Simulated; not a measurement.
# AsPb3N (built on the sites of a database entry of Ca3SbN): phonon inputs changed

Aim: a phonon run on AsPb3N (built on the sites of a database entry of Ca3SbN) at the usual settings, then tests of other inputs against it.

Program: an electronic-structure code. Level of theory: DFT r2SCAN, scalar-relativistic, plane waves, PAW. Results are calculated unless marked as measured.

The structure was built from a prototype and need not be the compound's stable phase.

### 1. The structure

The structure is cubic, space group Pm-3m (No. 221). The conventional cell has a = 5.500 Å, b = 5.500 Å, c = 5.500 Å, α = 90.00°, β = 90.00°, γ = 90.00°. Pb has 2 As at 2.75 Å nearest. Nearest to As lie 6 Pb at 2.75 Å. N has 12 Pb at 3.89 Å nearest. Farther neighbours and most contacts between anions are not listed.

As a file:

```cif
data_structure
_symmetry_space_group_name_H-M 'Pm-3m'
_symmetry_Int_Tables_number 221
_cell_length_a 5.4999
_cell_length_b 5.4999
_cell_length_c 5.4999
_cell_angle_alpha 90.000
_cell_angle_beta 90.000
_cell_angle_gamma 90.000
_cell_volume 166.37
loop_
_atom_site_label
_atom_site_type_symbol
_atom_site_symmetry_multiplicity
_atom_site_Wyckoff_symbol
_atom_site_fract_x
_atom_site_fract_y
_atom_site_fract_z
_atom_site_occupancy
Pb1 Pb 3 c 0.00000 0.50000 0.50000 1
As1 As 1 b 0.50000 0.50000 0.50000 1
N1 N 1 a 0.00000 0.00000 0.00000 1
```

### 2. Zone-centre response

The cell comes from relaxations at this level that are not shown. The zone centre is the only wavevector solved here; it holds the modes that light can see, as far as symmetry allows. No field response is asked, since the mesh shows no gap.

Contents of input.yaml:

```yaml
crystal:
  lattice:
    - [5.4998917883, 0.0, 0.0]
    - [0.0, 5.4998917883, 0.0]
    - [0.0, 0.0, 5.4998917883]
  atoms:
    - { symbol: Pb, position: [0.0, 0.5, 0.5] }
    - { symbol: Pb, position: [0.5, 0.0, 0.5] }
    - { symbol: Pb, position: [0.5, 0.5, 0.0] }
    - { symbol: As, position: [0.5, 0.5, 0.5] }
    - { symbol: "N", position: [0.0, 0.0, 0.0] }
kpoints:
  mp_grid: { grid: [8, 8, 8] }
hamiltonian:
  xc: r2scan
scf:
  occupations: { method: methfessel_paxton, width: 0.2 }
output:
  eigenvalues: true
phonons:
  method: dfpt
```

The run is started by

```console
$ dft run input.yaml --threads 4 --pin off --max-ram 14336MiB --backend cpu --events-out ev --progress --plain --runs-dir out
```

Numbers of over 12 decimals in the logs are rounded to 6 here.

Log:

```text
Engine: dft, aarch64-unknown-linux-gnu
Pseudopotentials: kind: paw
Pseudopotential: Pb, paw, valence charge 14, recommended cutoff 500 eV (meta_gga), Pb.paw
Pseudopotential: As, paw, valence charge 15, recommended cutoff 500 eV (meta_gga), As.paw
Pseudopotential: N, paw, valence charge 5, recommended cutoff 500 eV (meta_gga), N.paw
Functional definition: r2SCAN
  parameter k0 = 0.174
  parameter k1 = 0.065
  parameter a1 = 4.9479
  exchange = r2scan_x(k0 = k0, k1 = k1, a1 = a1)
  correlation = r2scan_c
Crystal: 5 atoms, lattice volume = 166.365 Å³
Basis set: ecut = 500 eV, 4169 PW (Γ), exchange–correlation on 225×225×225 points (125 copies of the dense FFT grid, shifted against one another)
Bands: 38, of which v1, the nominal top of the filled ones, is band 31 counted from 1 (30 counted from 0)
Symmetry: 48 space group operations
k-points: 170 of 512 (irreducible under 2 space group operations, time reversal used)
Non-local potential: Pb, projectors of the file, l = 0: 2, l = 1: 2, l = 2: 2, l = 3: 2
Non-local potential: As, projectors of the file, l = 0: 2, l = 1: 2, l = 2: 3, l = 3: 1
Non-local potential: N, projectors of the file, l = 0: 2, l = 1: 2, l = 2: 1
PAW form: soft (Blöchl's): semilocal exchange-correlation on the pseudo side does not see the compensation charge
PAW frozen core: Pb, regenerated for the run's functional (the file was generated under x = pbe(κ = 0.804, μ = 0.219515), c = pbe(β = 0.066725))
PAW frozen core: As, regenerated for the run's functional (the file was generated under x = pbe(κ = 0.804, μ = 0.219515), c = pbe(β = 0.066725))
PAW frozen core: N, regenerated for the run's functional (the file was generated under x = pbe(κ = 0.804, μ = 0.219515), c = pbe(β = 0.066725))
PAW one-centre angular grid: Pb, 590 points (default); XC on 160 Gauss nodes
PAW one-centre angular grid: As, 590 points (default); XC on 160 Gauss nodes
PAW one-centre angular grid: N, 302 points (default); XC on 160 Gauss nodes
Initial density: superposition of atomic densities (neutral atoms: chi_scale 0, normalization atom), corrected by the library's trained network
Initial wavefunctions: pseudopotential atomic-orbital guess
Functional: x = r2scan, c = r2scan; τ floored in thin density (d = 2e-4 eV/Å³)
SCF iter   1: F=—  HF=-41004.118388 eV  |F-HF|=—  |Δ(HF+E_count)|=         —  Δρ=1.51e-2  dr2=9.98e-1  dr2_τ=4.09e-2  ethr=1.77e-3  ⟨swp⟩=9.0  Hψ=32090  notcnv=0
preconditioner: auto → Kerker (q_TF=auto, 2.314 Å⁻¹)  [metal: Δε(μ)=0.095 eV  Ē_g=14.713 eV  σ=0.200 eV  W_gap=0.36  n_scr=32 (ndim 8)  ℏωp=20.8 eV  f_vac=0.008  D(μ)=2.00/eV (n_scr^D=6)]
SCF iter   2: F=—  HF=-41004.232166 eV  |F-HF|=—  |Δ(HF+E_count)|=   1.14e-1  S|Δr|=    0.00e0  Δρ=2.95e-2  dr2=2.64e0  dr2_τ=2.57e-1  ethr=1.61e-3  ⟨swp⟩=2.1  Hψ=10415  notcnv=0  defer=43  recentre
SCF iter   3: F=—  HF=-41004.084316 eV  |F-HF|=—  |Δ(HF+E_count)|=   1.48e-1  S|Δr|=    0.00e0  Δρ=4.64e-3  dr2=9.37e-2  dr2_τ=3.62e-4  ethr=1.61e-3  ⟨swp⟩=2.0  Hψ=8747  notcnv=0  defer=43
SCF iter   4: F=—  HF=-41004.076525 eV  |F-HF|=—  |Δ(HF+E_count)|=   7.79e-3  S|Δr|=    0.00e0  Δρ=2.27e-3  dr2=2.97e-2  dr2_τ=1.11e-3  ethr=1.51e-4  ⟨swp⟩=1.0  Hψ=7504  notcnv=0  defer=17
SCF iter   5: F=—  HF=-41004.075258 eV  |F-HF|=—  |Δ(HF+E_count)|=   1.27e-3  S|Δr|=    0.00e0  Δρ=8.29e-4  dr2=1.19e-3  dr2_τ=8.52e-5  ethr=4.79e-5  ⟨swp⟩=1.1  Hψ=6367  notcnv=0  defer=17
SCF iter   6: F=—  HF=-41004.075571 eV  |F-HF|=—  |Δ(HF+E_count)|=   3.13e-4  S|Δr|=    0.00e0  Δρ=3.22e-4  dr2=3.75e-4  dr2_τ=2.07e-5  ethr=1.92e-6  ⟨swp⟩=2.0  Hψ=8079  notcnv=0  defer=17
SCF iter   7: F=—  HF=-41004.075589 eV  |F-HF|=—  |Δ(HF+E_count)|=   1.83e-5  S|Δr|=    0.00e0  Δρ=8.08e-5  dr2=2.11e-5  dr2_τ=1.34e-6  ethr=6.05e-7  ⟨swp⟩=2.0  Hψ=10763  notcnv=0  defer=17
SCF iter   8: F=—  HF=-41004.075597 eV  |F-HF|=—  |Δ(HF+E_count)|=   8.22e-6  S|Δr|=    0.00e0  Δρ=4.46e-5  dr2=5.30e-6  dr2_τ=1.04e-7  ethr=3.41e-8  ⟨swp⟩=2.0  Hψ=11636  notcnv=0  defer=17
SCF iter   9: F=—  HF=-41004.075566 eV  |F-HF|=—  |Δ(HF+E_count)|=   3.12e-5  S|Δr|=    0.00e0  Δρ=1.10e-5  dr2=3.67e-7  dr2_τ=6.15e-9  ethr=8.55e-9  ⟨swp⟩=2.0  Hψ=8052  notcnv=0  defer=20
SCF iter  10: F=—  HF=-41004.075566 eV  |F-HF|=—  |Δ(HF+E_count)|=   7.42e-9  S|Δr|=    0.00e0  Δρ=2.82e-6  dr2=2.42e-8  dr2_τ=4.39e-10  ethr=5.92e-10  ⟨swp⟩=3.0  Hψ=12103  notcnv=0  defer=20
SCF iter  11: F=—  HF=-41004.075566 eV  |F-HF|=—  |Δ(HF+E_count)|=   2.27e-8  S|Δr|=    0.00e0  Δρ=1.08e-6  dr2=2.42e-9  dr2_τ=3.30e-11  ethr=3.90e-11  ⟨swp⟩=2.0  Hψ=10412  notcnv=0  defer=20
SCF iter  12: F=—  HF=-41004.075566 eV  |F-HF|=—  |Δ(HF+E_count)|=   2.48e-9  S|Δr|=    0.00e0  Δρ=4.51e-7  dr2=5.18e-10  dr2_τ=1.70e-11  ethr=3.90e-12  ⟨swp⟩=2.9  Hψ=12550  notcnv=0  defer=20
SCF iter  13: F=—  HF=-41004.075566 eV  |F-HF|=—  |Δ(HF+E_count)|=  2.62e-10  S|Δr|=    0.00e0  Δρ=1.68e-7  dr2=5.43e-11  dr2_τ=3.72e-12  ethr=1.00e-12  ⟨swp⟩=2.0  Hψ=8118  notcnv=0  defer=20
SCF iter  14: F=—  HF=-41004.075566 eV  |F-HF|=—  |Δ(HF+E_count)|=  7.28e-12  S|Δr|=    0.00e0  Δρ=6.74e-8  dr2=1.77e-11  dr2_τ=1.03e-12  ethr=1.00e-12  ⟨swp⟩=10.6  Hψ=34809  notcnv=0
SCF iter  15: F=-41004.075566 eV  HF=-41004.075566 eV  |F-HF|=2.18e-11  |Δ(HF+E_count)|=  2.18e-11  S|Δr|=    0.00e0  Δρ=2.42e-8  dr2=2.17e-12  dr2_τ=9.14e-15  ethr=1.00e-12  ⟨swp⟩=5.0  Hψ=23923  notcnv=0
SCF 1 converged in 15 iterations: F = -41004.075566 eV  dr2 = 2.17e-12
  greatest PAW one-centre occupation: 0.999 electrons in one spin orbital (limit 2), on the As atom at site 3 (counted from 0), in its partial waves of l = 2
DFPT response loops at Γ: preconditioner auto → Kerker (q_TF=auto, 2.314 Å⁻¹) (partly filled bands, converged f_vac=0.010); β = 1.00, the filter's whole step (`scf.mixing.beta` (0.50) is not read by the response loops under this deck's `scf.mixing.preconditioner`; to damp them name `kerker` or `kerker_dos`, under which they read `scf.mixing.beta`, and type it under 1.00, their step now; both keys bind the ground state too); Broyden in place of MSR1
SCF converged after 15 iterations
Stability not checked: this state was not tested for a lower state beside it, because cold or Methfessel-Paxton smearing, or corrected tetrahedra, fill the levels in a way that the test cannot read (fill_not_monotonic; see scf.lower_state_search)
Free energy (F): -41004.075566 eV
Harris-Foulkes:  -41004.075566 eV  (|F-HF|=2.18e-11)
Internal energy: -41004.083874 eV  (E = F + TS)
E sigma→0 (E₀):  -41004.077643 eV
Entropy (-TS):   0.008308 eV (1.662 meV/atom)
Fermi energy:    6.086814 eV
--- Per-component energies (eV) ---
  E_band       = -640.663085
  E_kinetic    = 1082.010481
  E_local      = -6916.267079  (includes V_loc(G=0)·N_el)
  E_nonlocal   = 427.460637
  E_hartree    = 3070.364762
  E_xc         = -751.812459
  E_vxc        = -596.202504  (∫ρ·V_xc dr)
  E_paw        = -33271.931288  (= ΣΔE_a)
  E_vpaw       = -820.604167  (= ΣTr[D̂ρ^β])
  E_aug_tail   = 0.000061  (compensation charges beyond the density's cutoff)
  E_vtau       = 42.209973  (kinetic-family band-sum trace: ∫τ·v_τ [+ j·A + Jᵃ·Aᵃ] dr)
  E_ewald      = -4645.318523
  E_core_change = 1.409535  (= ΣΔE_core)
  E_smearing   = 0.008308  (= −TS)
  E_closure    = -0.000000  (closes the sum)
  Σ components = -41004.075566   (vs F -41004.075566, Δ=0.00e0)
--- Band table (eV; the first three rows and the last of 170) ---
  k-point 0: bands = [... 27 lower, 1.2339, 5.6661, 5.6661, 5.6661, 8.0921, 8.0921, 8.0921, 8.5880, ... 3 higher]
  k-point 1: bands = [... 27 lower, 2.0172, 5.6546, 5.6546, 5.7160, 7.9219, 7.9402, 7.9402, 8.3528, ... 3 higher]
  k-point 2: bands = [... 27 lower, 3.4574, 5.6055, 5.6055, 5.8623, 7.5774, 7.6314, 7.6314, 7.8647, ... 3 higher]
  k-point 169: bands = [... 27 lower, 3.9784, 6.8869, 6.8869, 6.8869, 7.0435, 7.0435, 7.0435, 8.4046, ... 3 higher]
--- Phonons (Γ-DFPT): 4 representative perturbations + reference, on 170 of 512 k-points (Σ response iterations 38) ---
  k mesh reduced under 2 symmetry operations, with k and −k counted as one. Each operation leaves every solved perturbation unchanged. A smaller set is not considered because the functional reads the kinetic-energy density
  ASR residual: 2.937e-4 → 0.000e0 eV/Å²; symmetrization residual: 2.414e-5 eV/Å²
  ASR residual per site (eV/Å²): 1.28e-5 1.28e-5 1.28e-5 6.81e-5 2.94e-4
  Γ frequencies (cm⁻¹): -199.80 -199.80 -199.80 -50.19 -50.19 -50.19 -42.77 -42.77 -42.77 0.00 0.00 0.00 179.18 179.18 179.18
  non-analytic LO–TO correction: not included (Born effective charges unavailable; polar crystals: no LO–TO splitting at Γ)
```

Elapsed: 17 min, on 4 threads of Arm Neoverse V1, shared host; peak memory 6.4 GiB; 68 min of CPU time.

Numbers from this step:

- volume per atom: 33.27 Å³
- gap on the k-mesh: 0 eV
- sum-rule residual before enforcement: 2.94e-4 eV/Å²
- point group: m-3m
- highest optical mode at the zone centre (no LO-TO term): 179.2 cm⁻¹
- lowest optical zone-centre mode: -199.8 cm⁻¹

Patterns of degenerate modes are one choice out of their space. Modes at Γ, with each element's share of the kinetic energy (negative means imaginary):

```
mode  frequency (cm⁻¹)  symmetry  Pb %  As %  N %
   1            -199.8       T1u     6     0   93
   2            -199.8       T1u     6     0   93
   3            -199.8       T1u     6     0   93
   4             -50.2       T2u   100     0    0
   5             -50.2       T2u   100     0    0
   6             -50.2       T2u   100     0    0
   7             -42.8       T1u    67    28    5
   8             -42.8       T1u    67    28    5
   9             -42.8       T1u    67    28    5
  10               0.0  acoustic    87    11    2
  11               0.0  acoustic    87    11    2
  12               0.0  acoustic    87    11    2
  13             179.2       T1u    39    61    0
  14             179.2       T1u    39    61    0
  15             179.2       T1u    39    61    0
```

Displacements in mode 1 (-199.8 cm⁻¹), the largest set to 1:
```
Pb1  0.00  0.04 -0.05
Pb2  0.00 -0.01 -0.05
Pb3  0.00  0.04  0.02
As4  0.00 -0.02  0.02
N5   0.00 -0.89  1.00
```

Displacements in mode 14 (179.2 cm⁻¹), the largest set to 1:
```
Pb1  0.00  0.05 -0.02
Pb2  0.00 -0.47 -0.02
Pb3  0.00  0.05  0.15
As4  0.00  1.00 -0.32
N5   0.00  0.07 -0.02
```

Before it was imposed, the acoustic sum rule was missed by 2.9e-4 eV/Å². Small misses are needed for a sound result but don't prove that mesh and cutoff are converged. The lowest optical mode is imaginary, 199.8i cm⁻¹, so the energy falls along it.

### 3. Test: Raman by displacements

The change under test: Raman by displacements. Against the base run the input also has a cap on SCF iterations.

Changes to input.yaml since step 2:

```diff
@@ -17,2 +17,3 @@
   occupations: { method: methfessel_paxton, width: 0.2 }
+  max_iter: 80
 output:
@@ -20,2 +21,4 @@
 phonons:
-  method: dfpt
+  method: fd
+  supercell: [1, 1, 1]
+  raman: true
```

Log:

```text
Error: invalid value for `phonons.raman`: set with method: fd — Raman tensors are formed of the response to a field inside a basis, which finite displacements do not solve; remove raman or use method: dfpt
```

It took 0.03 s on 4 threads; peak memory 0.031 GiB.

The program refused the input before any cycle.

The program's message: “Error: invalid value for `phonons.raman`: set with method: fd — Raman tensors are formed of the response to a field inside a basis, which finite displacements do not solve; remove raman or use method: …”

The fault put into the input: Raman tensors asked of finite displacements.

### 4. Results

| Quantity | Value |
| --- | --- |
| highest optical mode at the zone centre (no LO-TO term), base | 179 cm⁻¹ |
| lowest optical zone-centre mode, base | -200 cm⁻¹ |

With Raman by displacements the run was refused at the start: Raman tensors asked of finite displacements. The base run itself has imaginary modes: it ran to its end, but the structure is not a minimum. With no gap, or one that is small against the smearing, the frequencies hang on the k mesh and the smearing, most of all near Kohn anomalies. Spin-orbit coupling is left out, which can matter for the heavy elements here. The starting cell was built on a prototype and not taken from a measurement, so the phase need not exist. These are harmonic frequencies at zero temperature: anharmonic shifts, linewidths and thermal expansion are left out.

[Logs are printed without paths, hosts, clocks, repeated set-up lines and the standing remarks that a program may print on its own settings, such as how far it seeks lower states.]

[Hosts, paths, dates, database ids (printed as entryN), source tags and the programs' standing remarks are cut or masked in the printed files.]
